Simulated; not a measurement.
**Stretching the P chain started as a zigzag**

Aim: how do moment and conductance of the P chain started as a zigzag follow its length?

Program: an electronic-structure code. Level of theory: DFT PBE, plane waves, PAW; relaxation of a chain's period, in the first sound run; inputs show where later runs differ. Results are calculated unless marked as measured.

Most raw output is cut from this account.

In doubt: warnings of the run leave room for a lower electronic state (step 2), so energies may not be the lowest and differences between runs may mislead.

**1. The starting structure**

The cell holds 2 atoms: 2 P. Cell: a = 9.000 Å, b = 7.500 Å, c = 3.590 Å, α = 90.0°, β = 90.0°, γ = 90.0°. Vacuum lies along a and b. The structure's axis is c.

**2. Relaxation of atoms and period**

Band widths follow the bond lengths, so the chain is relaxed first. The atoms and the third cell vector are free; the box across stays fixed as vacuum. Moments are seeded so that a magnetic state can form if it lies lower. A Fermi-Dirac smearing is set since the result may be a metal. The pressure printed is a third of the stress's trace over the whole box, vacuum included; only the stress along the axis is relaxed.

Input file input.yaml:

```yaml
crystal:
  lattice:
    - [9.0, 0.0, 0.0]
    - [0.0, 7.5, 0.0]
    - [0.0, 0.0, 3.5900649126]
  atoms:
    - { symbol: P, position: [0.446975795, 0.5, 0.0], spin: 0.3 }
    - { symbol: P, position: [0.553024205, 0.5, 0.5], spin: 0.3 }
magnetization:
  spin_polarized: true
kpoints:
  mp_grid: { grid: [1, 1, 23] }
scf:
  occupations: { method: fermi_dirac, width: 0.05 }
hamiltonian:
  xc: pbe
relax:
  cell: { fix: [a, b, alpha, beta, gamma] }
  max_steps: 60
```

Launch:

```sh
> dft run input.yaml --threads 4 --pin off --max-ram 8192MiB --backend cpu --events-out ev --progress --plain --runs-dir out
```

It took 24 s on 4 threads of Arm Neoverse V2, shared host; peak memory 0.44 GiB.

Step by step:

| step | energy less that of the first step (eV) | largest force component (eV/Å) | pressure (GPa) | volume (Å³) |
| --- | --- | --- | --- | --- |
| 1 | 0.0000 | 2.4473 | 1.06 | 242.33 |
| 2 | -0.8275 | 1.0409 | -0.58 | 232.27 |
| 3 | -0.8890 | 2.4217 | -1.72 | 220.24 |
| 4 | -1.0347 | 0.3519 | -0.95 | 223.82 |
| 5 | -1.1217 | 0.4284 | -0.36 | 214.24 |
| 6 | -1.1292 | 0.0915 | 0.06 | 212.17 |
| 7 | -1.1294 | 0.0020 | 0.00 | 212.29 |
| 8* | -1.1292 | 0.0019 | 0.00 | 212.29 |

Relaxation steps marked * repeat the geometry before them on a plane-wave basis chosen anew for their cell, so energy and pressure can jump there.

Forces are held to the 8 operations that the run works with; a distortion that breaks them can't arise in this run.

| cell as run | before | after | change |
| --- | --- | --- | --- |
| c (Å) | 3.590 | 3.145 | -12.4 % |

The atoms that moved most (Å, along periodic axes as changes of fractional coordinates times the final cell, across vacuum about the mean position):

| atom | dx | dy | dz | length |
| --- | --- | --- | --- | --- |
| P1 | -0.237 | 0.000 | 0.000 | 0.237 |
| P2 | 0.237 | 0.000 | 0.000 | 0.237 |

The relaxed structure:

```xyz
2
Lattice="9.0000 0.0000 0.0000 0.0000 7.5000 0.0000 0.0000 0.0000 3.1451" Properties=species:S:1:pos:R:3
P     3.7853    3.7500    0.0000
P     5.2147    3.7500    1.5725
```

This step gave:

* energy at zero smearing: -1510.5283 eV
* cell length along the wire: 3.145 Å

The cell's length comes to 3.145 Å with no moment. That is -12 % against the start, more than a small adjustment.

**3. At a strained period, period over the relaxed period 0.88, k-mesh 1×1×29**

This step: DFT PBE, plane waves, PAW; relaxation at a fixed period.

The period is set to 0.88 times the relaxed one and the atoms relax within it: the two rows can move towards or away from each other, so bond angles take up part of the strain.

The cell differs from the one that the last finished run ended in (c 3.145 → 2.768 Å).

input.yaml, the sections that differ from step 2:

```yaml
crystal:
  lattice:
    - [9.0, 0.0, 0.0]
    - [0.0, 7.5, 0.0]
    - [0.0, 0.0, 2.7676464129]
  atoms:
    - { symbol: P, position: [0.420590678, 0.5, 0.0], spin: 0.3 }
    - { symbol: P, position: [0.579409322, 0.5, 0.5], spin: 0.3 }
kpoints:
  mp_grid: { grid: [1, 1, 29] }
relax:
  max_steps: 40
# magnetization, scf, hamiltonian: as in step 2
```

It took 12 s on 4 threads; peak memory 0.39 GiB; 21 s of CPU time.

Step by step:

| step | energy less that of the first step (eV) | largest force component (eV/Å) |
| --- | --- | --- |
| 1 | 0.0000 | 2.6095 |
| 2 | -0.1412 | 0.0208 |
| 3 | -0.1412 | 0.0209 |
| 4 | -0.1412 | 0.0022 |

Forces are held to the 8 operations that the run works with; a distortion that breaks them can't arise in this run.

The atoms that moved most (Å):

| atom | dx | dy | dz | length |
| --- | --- | --- | --- | --- |
| P1 | -0.055 | 0.000 | 0.000 | 0.055 |
| P2 | 0.055 | 0.000 | 0.000 | 0.055 |

Final coordinates:

```xyz
2
Lattice="9.0000 0.0000 0.0000 0.0000 7.5000 0.0000 0.0000 0.0000 2.7676" Properties=species:S:1:pos:R:3
P     3.7305    3.7500    0.0000
P     5.2695    3.7500    1.3838
```

Numbers from this step:

```yaml
energy_at_zero_smearing: -1509.9534 eV
```

The relaxation ends 71 meV an atom lower, with a largest force component of 0.0022 eV/Å. The starting moments have collapsed: the run ends non-magnetic.

**4. At a set period, period over the relaxed period 0.88, k-mesh 1×1×29**

This step: DFT PBE, plane waves, PAW; channels and complex bands of a perfect chain.

The period is set to 0.88 times the relaxed one: the two rows can move towards or away from each other, so bond angles take up part of the strain.

input.yaml, the sections that differ from step 3:

```yaml
crystal:
  lattice:
    - [9.0, 0.0, 0.0]
    - [0.0, 7.5, 0.0]
    - [0.0, 0.0, 2.7676464129]
  atoms:
    - { symbol: P, position: [0.4145039445, 0.5, 0.0], spin: 0.3 }
    - { symbol: P, position: [0.5854960555, 0.5, 0.5], spin: 0.3 }
output:
  transmission:
    e_range: [-2, 2]
    de: 0.035
    kmesh: [1, 1]
    reduced_basis: true
    leads: [[0, 0]]
  stress: true
# magnetization, kpoints, scf, hamiltonian: as in step 3
# relax: removed
```

Elapsed: 62 s, on 4 threads; peak memory 0.54 GiB.

This step gave:

- channels at the energy nearest the Fermi level, spin up: 2
- channels at the energy nearest the Fermi level, spin down: 2
- conductance of the lead as this run defines it: 2.000 G₀
- band gap: 0 eV

Table of open channels of the lead by energy, zero at the Fermi level:

| energy (eV) | spin up | spin down |
| --- | --- | --- |
| -2.00 | 4 | 4 |
| -1.90 | 2 | 2 |
| -1.79 | 2 | 2 |
| -1.69 | 2 | 2 |
| -1.58 | 2 | 2 |
| -1.48 | 2 | 2 |
| -1.37 | 2 | 2 |
| -1.23 | 2 | 2 |
| -1.12 | 2 | 2 |
| -1.02 | 2 | 2 |
| -0.92 | 2 | 2 |
| -0.81 | 2 | 2 |
| -0.70 | 2 | 2 |
| -0.60 | 2 | 2 |
| -0.49 | 2 | 2 |
| -0.39 | 2 | 2 |
| -0.28 | 2 | 2 |
| -0.18 | 2 | 2 |
| -0.07 | 2 | 2 |
| -0.01 | 2 | 2 |
| 0.07 | 2 | 2 |
| 0.17 | 2 | 2 |
| 0.28 | 1 | 1 |
| 0.38 | 1 | 1 |
| 0.48 | 1 | 1 |
| 0.59 | 2 | 2 |
| 0.69 | 2 | 2 |
| 0.80 | 2 | 2 |
| 0.91 | 2 | 2 |
| 1.01 | 2 | 2 |
| 1.11 | 2 | 2 |
| 1.22 | 0 | 0 |
| 1.36 | 0 | 0 |
| 1.47 | 0 | 0 |
| 1.57 | 0 | 0 |
| 1.68 | 2 | 2 |
| 1.78 | 2 | 2 |
| 1.89 | 2 | 2 |
| 1.99 | 2 | 2 |

At the computed energy nearest the Fermi level there are 2 spin-up and 2 spin-down channels, and the thermal average gives 2.00 G₀.

**5. At a strained period, period over the relaxed period 0.92, k-mesh 1×1×28**

This step: DFT PBE, plane waves, PAW; relaxation at a fixed period.

The period is set to 0.92 times the relaxed one and the atoms relax within it: the two rows can move towards or away from each other, so bond angles take up part of the strain.

The cell differs from the one that the last finished run ended in (c 2.768 → 2.893 Å).

input.yaml, the sections that differ from step 4:

```yaml
crystal:
  lattice:
    - [9.0, 0.0, 0.0]
    - [0.0, 7.5, 0.0]
    - [0.0, 0.0, 2.8934485226]
  atoms:
    - { symbol: P, position: [0.420590678, 0.5, 0.0], spin: 0.3 }
    - { symbol: P, position: [0.579409322, 0.5, 0.5], spin: 0.3 }
kpoints:
  mp_grid: { grid: [1, 1, 28] }
relax:
  max_steps: 40
# magnetization, scf, hamiltonian: as in step 4
# output: removed
```

The job ended after 16 s (4 threads; peak memory 0.41 GiB; 23 s of CPU time).

Step by step:

| step | energy less that of the first step (eV) | largest force component (eV/Å) |
| --- | --- | --- |
| 1 | 0.0000 | 1.3168 |
| 2 | -0.0327 | 0.2512 |
| 3 | -0.0343 | 0.0564 |
| 4 | -0.0344 | 0.0029 |
| 5 | -0.0344 | 0.0029 |

The run keeps the 8 symmetry operations that it works with, so distortions that break them were not tested.

The atoms that moved most (Å):

| atom | dx | dy | dz | length |
| --- | --- | --- | --- | --- |
| P1 | -0.027 | 0.000 | 0.000 | 0.027 |
| P2 | 0.027 | 0.000 | 0.000 | 0.027 |

The relaxed structure:

```xyz
2
Lattice="9.0000 0.0000 0.0000 0.0000 7.5000 0.0000 0.0000 0.0000 2.8934" Properties=species:S:1:pos:R:3
P     3.7579    3.7500    0.0000
P     5.2421    3.7500    1.4467
```

The relaxation ends 17 meV an atom lower, with a largest force component of 0.0029 eV/Å. The starting moments have collapsed: the run ends non-magnetic.

**6. At a set period, period over the relaxed period 0.92, k-mesh 1×1×28**

This step: DFT PBE, plane waves, PAW; channels and complex bands of a perfect chain.

The period is set to 0.92 times the relaxed one: the two rows can move towards or away from each other, so bond angles take up part of the strain.

input.yaml, the sections that differ from step 5:

```yaml
crystal:
  lattice:
    - [9.0, 0.0, 0.0]
    - [0.0, 7.5, 0.0]
    - [0.0, 0.0, 2.8934485226]
  atoms:
    - { symbol: P, position: [0.4175496537, 0.5, 0.0], spin: 0.3 }
    - { symbol: P, position: [0.5824503463, 0.5, 0.5], spin: 0.3 }
output:
  transmission:
    e_range: [-2, 2]
    de: 0.035
    kmesh: [1, 1]
    reduced_basis: true
    leads: [[0, 0]]
  stress: true
# magnetization, kpoints, scf, hamiltonian: as in step 5
# relax: removed
```

The job ended after 65 s (4 threads; peak memory 0.48 GiB; 2.2 min of CPU time).

At the computed energy nearest the Fermi level there are 1 spin-up and 1 spin-down channels, and the thermal average gives 1.06 G₀.

Between step 4 and this run (period over the relaxed period 0.92 and k-mesh 1×1×28) the value for the conductance of the lead as this run defines it moves from 2.00 G₀ to 1.06 G₀ (-47 %).

**7. At a strained period, period over the relaxed period 0.96, k-mesh 1×1×27**

This step: DFT PBE, plane waves, PAW; relaxation at a fixed period.

The period is set to 0.96 times the relaxed one and the atoms relax within it: the two rows can move towards or away from each other, so bond angles take up part of the strain.

The cell differs from the one that the last finished run ended in (c 2.893 → 3.019 Å).

input.yaml, the sections that differ from step 6:

```yaml
crystal:
  lattice:
    - [9.0, 0.0, 0.0]
    - [0.0, 7.5, 0.0]
    - [0.0, 0.0, 3.0192506323]
  atoms:
    - { symbol: P, position: [0.420590678, 0.5, 0.0], spin: 0.3 }
    - { symbol: P, position: [0.579409322, 0.5, 0.5], spin: 0.3 }
kpoints:
  mp_grid: { grid: [1, 1, 27] }
relax:
  max_steps: 40
# magnetization, scf, hamiltonian: as in step 6
# output: removed
```

Run time: 9.2 s. Hardware: 4 threads; peak memory 0.41 GiB.

Step by step:

| step | energy less that of the first step (eV) | largest force component (eV/Å) |
| --- | --- | --- |
| 1 | 0.0000 | 0.5624 |
| 2 | -0.0069 | 0.0603 |
| 3 | -0.0070 | 0.0024 |
| 4 | -0.0070 | 0.0024 |

The run keeps the 8 symmetry operations that it works with, so distortions that break them were not tested.

The atoms that moved most (Å):

| atom | dx | dy | dz | length |
| --- | --- | --- | --- | --- |
| P1 | -0.013 | 0.000 | 0.000 | 0.013 |
| P2 | 0.013 | 0.000 | 0.000 | 0.013 |

Final coordinates:

```
P
1.0
     9.00000    0.00000    0.00000
     0.00000    7.50000    0.00000
     0.00000    0.00000    3.01925
P
2
Cartesian
  3.7727 3.7500 0.0000
  5.2273 3.7500 1.5096
```

The relaxation ends 3.5 meV an atom lower, with a largest force component of 0.0024 eV/Å. No moment survives the cycle: this start ends non-magnetic.

**8. At a set period, period over the relaxed period 0.96, k-mesh 1×1×27**

This step: DFT PBE, plane waves, PAW; channels and complex bands of a perfect chain.

The period is set to 0.96 times the relaxed one: the two rows can move towards or away from each other, so bond angles take up part of the strain.

input.yaml, the sections that differ from step 7:

```yaml
crystal:
  lattice:
    - [9.0, 0.0, 0.0]
    - [0.0, 7.5, 0.0]
    - [0.0, 0.0, 3.0192506323]
  atoms:
    - { symbol: P, position: [0.4191893076, 0.5, 0.0], spin: 0.3 }
    - { symbol: P, position: [0.5808106924, 0.5, 0.5], spin: 0.3 }
output:
  transmission:
    e_range: [-2, 2]
    de: 0.035
    kmesh: [1, 1]
    reduced_basis: true
    leads: [[0, 0]]
  stress: true
# magnetization, kpoints, scf, hamiltonian: as in step 7
# relax: removed
```

Wall time 50 s (4 threads); peak memory 0.48 GiB.

At the computed energy nearest the Fermi level there are 1 spin-up and 1 spin-down channels, and the thermal average gives 1.00 G₀.

Between step 4 and this run (period over the relaxed period 0.96 and k-mesh 1×1×27) the value for the conductance of the lead as this run defines it moves from 2.00 G₀ to 1.00 G₀ (-50 %).

**9. Strain along the wire, period over the relaxed period 1, k-mesh 1×1×26**

This step: DFT PBE, plane waves, PAW; relaxation at a fixed period.

The period is set to 1.0 times the relaxed one and the atoms relax within it, as the point of reference.

input.yaml, the sections that differ from step 8:

```yaml
crystal:
  lattice:
    - [9.0, 0.0, 0.0]
    - [0.0, 7.5, 0.0]
    - [0.0, 0.0, 3.145052742]
  atoms:
    - { symbol: P, position: [0.420590678, 0.5, 0.0], spin: 0.3 }
    - { symbol: P, position: [0.579409322, 0.5, 0.5], spin: 0.3 }
kpoints:
  mp_grid: { grid: [1, 1, 26] }
relax:
  max_steps: 40
# magnetization, scf, hamiltonian: as in step 8
# output: removed
```

Wall time 5.3 s (4 threads); peak memory 0.42 GiB.

Hardly anything moved in the relaxation; the energy changed by under 0.2 meV an atom.

**10. At a set period, period over the relaxed period 1, k-mesh 1×1×26**

This step: DFT PBE, plane waves, PAW; channels and complex bands of a perfect chain.

The period is set to 1.0 times the relaxed one, as the point of reference.

Changes to input.yaml since step 9:

```diff
@@ -16,3 +16,9 @@
   xc: pbe
-relax:
-  max_steps: 40
+output:
+  transmission:
+    e_range: [-2, 2]
+    de: 0.035
+    kmesh: [1, 1]
+    reduced_basis: true
+    leads: [[0, 0]]
+  stress: true
```

Elapsed: 50 s, on 4 threads; peak memory 0.48 GiB.

At the computed energy nearest the Fermi level there are 1 spin-up and 1 spin-down channels, and the thermal average gives 1.00 G₀.

Between step 4 and this run (period over the relaxed period 1 and k-mesh 1×1×26) the value for the conductance of the lead as this run defines it moves from 2.00 G₀ to 1.00 G₀ (-50 %).

**11. At a strained period, period over the relaxed period 1.04, k-mesh 1×1×25**

This step: DFT PBE, plane waves, PAW; relaxation at a fixed period.

The period is set to 1.04 times the relaxed one and the atoms relax within it: the two rows can move towards or away from each other, so bond angles take up part of the strain.

The cell differs from the one that the last finished run ended in (c 3.145 → 3.271 Å).

input.yaml, the sections that differ from step 10:

```yaml
crystal:
  lattice:
    - [9.0, 0.0, 0.0]
    - [0.0, 7.5, 0.0]
    - [0.0, 0.0, 3.2708548516]
  atoms:
    - { symbol: P, position: [0.420590678, 0.5, 0.0], spin: 0.3 }
    - { symbol: P, position: [0.579409322, 0.5, 0.5], spin: 0.3 }
kpoints:
  mp_grid: { grid: [1, 1, 25] }
relax:
  max_steps: 40
# magnetization, scf, hamiltonian: as in step 10
# output: removed
```

The job ended after 6.5 s (4 threads; peak memory 0.42 GiB).

The relaxation ends 2.4 meV an atom lower, with a largest force component of 0.0073 eV/Å.

**12. At a set period, period over the relaxed period 1.04, k-mesh 1×1×25**

This step: DFT PBE, plane waves, PAW; channels and complex bands of a perfect chain.

The period is set to 1.04 times the relaxed one: the two rows can move towards or away from each other, so bond angles take up part of the strain.

input.yaml, the sections that differ from step 11:

```yaml
crystal:
  lattice:
    - [9.0, 0.0, 0.0]
    - [0.0, 7.5, 0.0]
    - [0.0, 0.0, 3.2708548516]
  atoms:
    - { symbol: P, position: [0.4218651373, 0.5, 0.0], spin: 0.3 }
    - { symbol: P, position: [0.5781348627, 0.5, 0.5], spin: 0.3 }
output:
  transmission:
    e_range: [-2, 2]
    de: 0.035
    kmesh: [1, 1]
    reduced_basis: true
    leads: [[0, 0]]
  stress: true
# magnetization, kpoints, scf, hamiltonian: as in step 11
# relax: removed
```

The job ended after 59 s (4 threads; peak memory 0.5 GiB).

At the computed energy nearest the Fermi level there are 1 spin-up and 1 spin-down channels, and the thermal average gives 1.00 G₀. The change of length costs 0.046 eV a cell and leaves no moment.

For the conductance of the lead as this run defines it, step 4 gave 2.00 G₀; this run, with period over the relaxed period 1.04 and k-mesh 1×1×25, gives 1.00 G₀ (-50 %).

**13. At a strained period, period over the relaxed period 1.08, k-mesh 1×1×24**

This step: DFT PBE, plane waves, PAW; relaxation at a fixed period.

The period is set to 1.08 times the relaxed one and the atoms relax within it: the two rows can move towards or away from each other, so bond angles take up part of the strain.

The cell differs from the one that the last finished run ended in (c 3.271 → 3.397 Å).

input.yaml, the sections that differ from step 12:

```yaml
crystal:
  lattice:
    - [9.0, 0.0, 0.0]
    - [0.0, 7.5, 0.0]
    - [0.0, 0.0, 3.3966569613]
  atoms:
    - { symbol: P, position: [0.420590678, 0.5, 0.0], spin: 0.3 }
    - { symbol: P, position: [0.579409322, 0.5, 0.5], spin: 0.3 }
kpoints:
  mp_grid: { grid: [1, 1, 24] }
relax:
  max_steps: 40
# magnetization, scf, hamiltonian: as in step 12
# output: removed
```

The job ended after 11 s (4 threads; peak memory 0.43 GiB).

The relaxation ends 8.4 meV an atom lower, with a largest force component of 0.0074 eV/Å.

**14. At a set period, period over the relaxed period 1.08, k-mesh 1×1×24**

This step: DFT PBE, plane waves, PAW; channels and complex bands of a perfect chain.

The period is set to 1.08 times the relaxed one: the two rows can move towards or away from each other, so bond angles take up part of the strain.

input.yaml, the sections that differ from step 13:

```yaml
crystal:
  lattice:
    - [9.0, 0.0, 0.0]
    - [0.0, 7.5, 0.0]
    - [0.0, 0.0, 3.3966569613]
  atoms:
    - { symbol: P, position: [0.4233043863, 0.5, 0.0], spin: 0.3 }
    - { symbol: P, position: [0.5766956137, 0.5, 0.5], spin: 0.3 }
output:
  transmission:
    e_range: [-2, 2]
    de: 0.035
    kmesh: [1, 1]
    reduced_basis: true
    leads: [[0, 0]]
  stress: true
# magnetization, kpoints, scf, hamiltonian: as in step 13
# relax: removed
```

It took 58 s on 4 threads; peak memory 0.51 GiB; 2 min of CPU time.

At the computed energy nearest the Fermi level there are 1 spin-up and 1 spin-down channels, and the thermal average gives 1.00 G₀. The change of length costs 0.188 eV a cell and leaves no moment.

For the conductance of the lead as this run defines it, step 4 gave 2.00 G₀; this run, with period over the relaxed period 1.08 and k-mesh 1×1×24, gives 1.00 G₀ (-50 %).

(Continued in part 2 of 2.)

[Logs are printed without paths, hosts, clocks, repeated set-up lines and the standing remarks that a program may print on its own settings, such as how far it seeks lower states.]

[Hosts, paths, dates, database ids (printed as entryN), source tags and the programs' standing remarks are cut or masked in the printed files.]
